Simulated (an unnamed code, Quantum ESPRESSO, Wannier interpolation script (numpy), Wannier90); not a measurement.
# Spin Hall response of 2H PtTe2 monolayer, part 2 of 3

How well does 2H PtTe2 monolayer turn a charge current into a spin current?

Quantum ESPRESSO and Wannier90; PBE, plane waves, spinors with spin–orbit coupling; Wannier interpolation.

So far. Step 4 (Self-consistent run): The run, held to time reversal, converged; its Fermi energy lies at 2.03 eV on this program's zero.

## 8. Subspace and localisation

Level of this step: PBE plane-wave DFT on spinors with spin-orbit coupling, PseudoDojo norm-conserving fully relativistic potentials; Wannier functions (Wannier90).

Wannier90 first disentangles the subspace, then fixes the gauge.

w.win reads:

```
num_wann = 28
num_bands = 94
exclude_bands = 1-28
dis_win_max = 18.41
dis_froz_max = 3.99
dis_num_iter = 200
dis_conv_tol = 1e-7
dis_mix_ratio = 0.8
num_iter = 200
conv_tol = 1e-6
conv_window = 4
num_print_cycles = 50
guiding_centres = true
spinors = true
spn_formatted = true
write_u_matrices = true
begin projections
f=-0.000000,-0.000000,0.500000:s;d
f=0.333333,0.666667,0.593488:s;p
f=0.333333,0.666667,0.406512:s;p
end projections
begin unit_cell_cart
ang
 3.90036429 0.00000000 0.00000000
 -1.95018214 3.37781456 0.00000000
 0.00000000 0.00000000 16.55000000
end unit_cell_cart
begin atoms_frac
Pt -0.00000000 -0.00000000 0.50000000
Te 0.33333333 0.66666667 0.59348763
Te 0.33333333 0.66666667 0.40651237
end atoms_frac
mp_grid = 4 4 1
begin kpoints
 0.0000000000 0.0000000000 0.0000000000
 0.0000000000 0.2500000000 0.0000000000
 0.0000000000 0.5000000000 0.0000000000
 ... (the rest of the uniform mesh)
end kpoints
```

Started as:

```
$ OMP_NUM_THREADS=1 mpirun -n 4 wannier90.x w > wannier90.out
```

Log:

```text
[excerpt: banners, tables of k-points and intermediate centres left out]
                                    SYSTEM
                                    ------
                              Lattice Vectors (Ang)
                    a_1     3.900364   0.000000   0.000000
                    a_2    -1.950182   3.377815   0.000000
                    a_3     0.000000   0.000000  16.550000
                   Unit Cell Volume:     218.04141  (Ang^3)
                        Reciprocal-Space Vectors (Ang^-1)
                    b_1     1.610923   0.930067  -0.000000
                    b_2     0.000000   1.860133   0.000000
                    b_3     0.000000  -0.000000   0.379649
 *----------------------------------------------------------------------------*
 |   Site       Fractional Coordinate          Cartesian Coordinate (Ang)     |
 +----------------------------------------------------------------------------+
 | pt   1   0.00000   0.00000   0.50000   |    0.00000   0.00000   8.27500    |
 | te   1   0.33333   0.66667   0.59349   |   -0.00000   2.25188   9.82222    |
 | te   2   0.33333   0.66667   0.40651   |   -0.00000   2.25188   6.72778    |
 *----------------------------------------------------------------------------*
                                ------------
                                K-POINT GRID
                                ------------
             Grid size =  4 x  4 x  1      Total points =   16
 *---------------------------------- MAIN ------------------------------------*
 |  Number of Wannier Functions               :                28             |
 |  Number of Objective Wannier Functions     :                28             |
[... cut ...]
[... further iterations ...]
    100    -0.269E-02     0.1113671035       43.8627789398       1.12  <-- CONV
    150    -0.113E-03     0.0180950963       43.8397271332       1.30  <-- CONV
    200    -0.489E-04     0.0097259460       43.8347741712       1.49  <-- CONV
 Final State
  WF centre and spread    1  ( -0.002223,  0.028814,  8.275000 )     2.08353084
  WF centre and spread    2  ( -0.002223,  0.028814,  8.275000 )     2.08353075
  WF centre and spread    3  (  0.000010, -0.000648,  8.275000 )     1.15613012
  WF centre and spread    4  (  0.000010, -0.000648,  8.275000 )     1.15613018
  WF centre and spread    5  (  0.000069, -0.008919,  8.275000 )     1.12749356
  WF centre and spread    6  (  0.000069, -0.008919,  8.275000 )     1.12749356
  WF centre and spread    7  ( -0.000064,  0.008998, -8.275000 )     1.12859530
  WF centre and spread    8  ( -0.000064,  0.008998, -8.275000 )     1.12859531
  WF centre and spread    9  ( -0.000160, -0.097790,  8.275000 )     1.20504914
  WF centre and spread   10  ( -0.000160, -0.097790,  8.275000 )     1.20504917
  WF centre and spread   11  (  0.002325,  0.067799, -8.275000 )     1.11943617
  WF centre and spread   12  (  0.002325,  0.067799, -8.275000 )     1.11943618
  WF centre and spread   13  ( -0.496580,  2.555698, -6.946536 )     1.76099929
  WF centre and spread   14  ( -0.496580,  2.555698, -6.946536 )     1.76099930
  WF centre and spread   15  ( -0.000044,  2.251838, -6.061985 )     1.76648850
  WF centre and spread   16  ( -0.000044,  2.251838, -6.061985 )     1.76648850
  WF centre and spread   17  (  0.510964,  2.530780, -6.946450 )     1.76125073
  WF centre and spread   18  (  0.510964,  2.530780, -6.946450 )     1.76125074
  WF centre and spread   19  ( -0.014403,  1.669811, -6.946630 )     1.75983745
  WF centre and spread   20  ( -0.014404,  1.669811, -6.946630 )     1.75983743
  WF centre and spread   21  ( -0.496580,  2.555698,  6.946536 )     1.76099929
  WF centre and spread   22  ( -0.496580,  2.555698,  6.946536 )     1.76099930
  WF centre and spread   23  ( -0.000044,  2.251838,  6.061985 )     1.76648850
  WF centre and spread   24  ( -0.000044,  2.251838,  6.061985 )     1.76648850
  WF centre and spread   25  (  0.510964,  2.530780,  6.946450 )     1.76125073
  WF centre and spread   26  (  0.510964,  2.530780,  6.946450 )     1.76125074
  WF centre and spread   27  ( -0.014403,  1.669811,  6.946630 )     1.75983745
  WF centre and spread   28  ( -0.014404,  1.669811,  6.946630 )     1.75983744
  Sum of centres and spreads ( -0.000341, 36.029015, 33.100000 )    43.83477419
         Spreads (Ang^2)       Omega I      =    36.848244802
        ================       Omega D      =     0.012185052
                               Omega OD     =     6.974344317
    Final Spread (Ang^2)       Omega Total  =    43.834774171
 Writing checkpoint file w.chk... done
 *---------------------------------------------------------------------------*
 |                               PLOTTING                                    |
 *---------------------------------------------------------------------------*
 *===========================================================================*
 *===========================================================================*
 All done: wannier90 exiting
```

Read from the output:

```
gauge-invariant spread : 36.85 Å²
diagonal spread        : 0.01219 Å²
off-diagonal spread    : 6.974 Å²
total spread           : 43.83 Å²
```

## 9. Check of the interpolation

Before any sum the model is held against the path.

w.win reads:

```
(the same file with)
geninterp = true
```

Started as:

```
$ OMP_NUM_THREADS=1 postw90.x w > geninterp.out
```

Log:

```text
[excerpt: banners, tables of k-points and intermediate centres left out]
                                    SYSTEM
                                    ------
                              Lattice Vectors (Ang)
                    a_1     3.900364   0.000000   0.000000
                    a_2    -1.950182   3.377815   0.000000
                    a_3     0.000000   0.000000  16.550000
                   Unit Cell Volume:     218.04141  (Ang^3)
                        Reciprocal-Space Vectors (Ang^-1)
                    b_1     1.610923   0.930067  -0.000000
                    b_2     0.000000   1.860133   0.000000
                    b_3     0.000000  -0.000000   0.379649
 *----------------------------------------------------------------------------*
 |   Site       Fractional Coordinate          Cartesian Coordinate (Ang)     |
 +----------------------------------------------------------------------------+
 | pt   1   0.00000   0.00000   0.50000   |    0.00000   0.00000   8.27500    |
 | te   1   0.33333   0.66667   0.59349   |   -0.00000   2.25188   9.82222    |
 | te   2   0.33333   0.66667   0.40651   |   -0.00000   2.25188   6.72778    |
 *----------------------------------------------------------------------------*
 *-------------------------------- POSTW90 -----------------------------------*
 |  Number of Wannier Functions               :                28             |
 |  Number of electrons per state             :                 1             |
 |  Scissor shift applied to conduction bands :             0.000             |
 |  Number of valence bands                   :       not defined             |
 |  Fermi energy (eV)                         :             0.000             |
 |  Output verbosity (1=low, 5=high)          :                 1             |
[... cut ...]
 *----------------------------------------------------------------------------*
 *----------------------------------------------------------------------------*
 *------------------------Generic Band Interpolation--------------------------*
 |  Compute Properties at given k-points      :                 T             |
 |  Calculate band gradients                  :                 F             |
 |  Write data into a single file             :                 T             |
 *----------------------------------------------------------------------------*
 *---------------------------------- K-MESH ----------------------------------*
 +----------------------------------------------------------------------------+
 |                    Distance to Nearest-Neighbour Shells                    |
 |                    ------------------------------------                    |
 |          Shell             Distance (Ang^-1)          Multiplicity         |
 |          -----             -----------------          ------------         |
 +----------------------------------------------------------------------------+
 | The b-vectors are chosen automatically                                     |
 | The following shells are used:                       1,  2                 |
 +----------------------------------------------------------------------------+
 |                        Shell   # Nearest-Neighbours                        |
 |                        -----   --------------------                        |
 |                          1               2                                 |
 |                          2               6                                 |
 +----------------------------------------------------------------------------+
 | Completeness relation is fully satisfied [Eq. (B1), PRB 56, 12847 (1997)]  |
 +----------------------------------------------------------------------------+
 |                  b_k Vectors (Ang^-1) and Weights (Ang^2)                  |
 |                  ----------------------------------------                  |
 |            No.         b_k(x)      b_k(y)      b_k(z)        w_b           |
 |            ---        --------------------------------     --------        |
 +----------------------------------------------------------------------------+
 |                           b_k Directions (Ang^-1)                          |
 |                           -----------------------                          |
 |            No.           x           y           z                         |
 |            ---        --------------------------------                     |
 +----------------------------------------------------------------------------+
 Reading restart information from file w.chk :
 written on   at 20:24:45 ... done
 *---------------------------------------------------------------------------*
 |                      Generic Band Interpolation routines                  |
 *---------------------------------------------------------------------------*
 |                                All done.                                  |
 *---------------------------------------------------------------------------*
 *===========================================================================*
 *===========================================================================*
 All done: postw90 exiting
```

Wannier model against the run's bands. The electronic bands at the labelled points (eV, zero at the Fermi level; # counts the bands kept):

| point | #15 | #16 | #17 | #18 | #19 | #20 | #21 | #22 |
| --- | --- | --- | --- | --- | --- | --- | --- | --- |
| Γ | 0.52 | 0.52 | 0.78 | 0.78 | 1.00 | 1.00 | 1.32 | 1.32 |
| halfway | -1.02 | -1.02 | -0.45 | -0.45 | 0.19 | 0.19 | 1.16 | 1.16 |
| M | -2.29 | -2.29 | -1.64 | -1.64 | 1.21 | 1.21 | 1.33 | 1.33 |
| halfway | -2.50 | -2.42 | -1.63 | -1.14 | 0.54 | 0.57 | 1.24 | 1.35 |
| K | -2.79 | -2.77 | -1.61 | -0.93 | -0.07 | 0.01 | 1.27 | 1.43 |
| halfway | -1.42 | -1.13 | -0.96 | -0.77 | -0.02 | 0.21 | 1.06 | 1.12 |
| Γ | 0.52 | 0.52 | 0.78 | 0.78 | 1.00 | 1.00 | 1.32 | 1.32 |

The same for DFT:

| point | #15 | #16 | #17 | #18 | #19 | #20 | #21 | #22 |
| --- | --- | --- | --- | --- | --- | --- | --- | --- |
| Γ | 0.52 | 0.52 | 0.78 | 0.78 | 1.00 | 1.00 | 1.32 | 1.32 |
| M | -2.29 | -2.29 | -1.64 | -1.64 | 1.21 | 1.21 | 1.33 | 1.33 |
| K | -2.80 | -2.79 | -1.59 | -0.93 | 0.02 | 0.07 | 1.30 | 1.47 |
| Γ | 0.52 | 0.52 | 0.78 | 0.78 | 1.00 | 1.00 | 1.32 | 1.32 |

Read from the output:

* miss along the path near the Fermi energy, r.m.s.: 0.0346 eV
* miss along the path near the Fermi energy, largest: 0.1238 eV

(Continued in part 3 of 3.)

[Logs and program files are shortened in this print: banners, set-up blocks, solver, clock and traceback lines can be left out without a mark of their own.]

[Logs are printed without paths, hosts, clocks, repeated set-up lines and the standing remarks that a program may print on its own settings, such as how far it seeks lower states.]

[Hosts, paths, dates, database ids (printed as entryN), source tags and the programs' standing remarks are cut or masked in the printed files.]

[Where a cell is said to come from a database of computed structures, the database is the Materials Project.]

[Lattice constants of own cells that a recipe calls measured were typed without a cited source.]

[This study's Quantum ESPRESSO runs used version 7.5.]
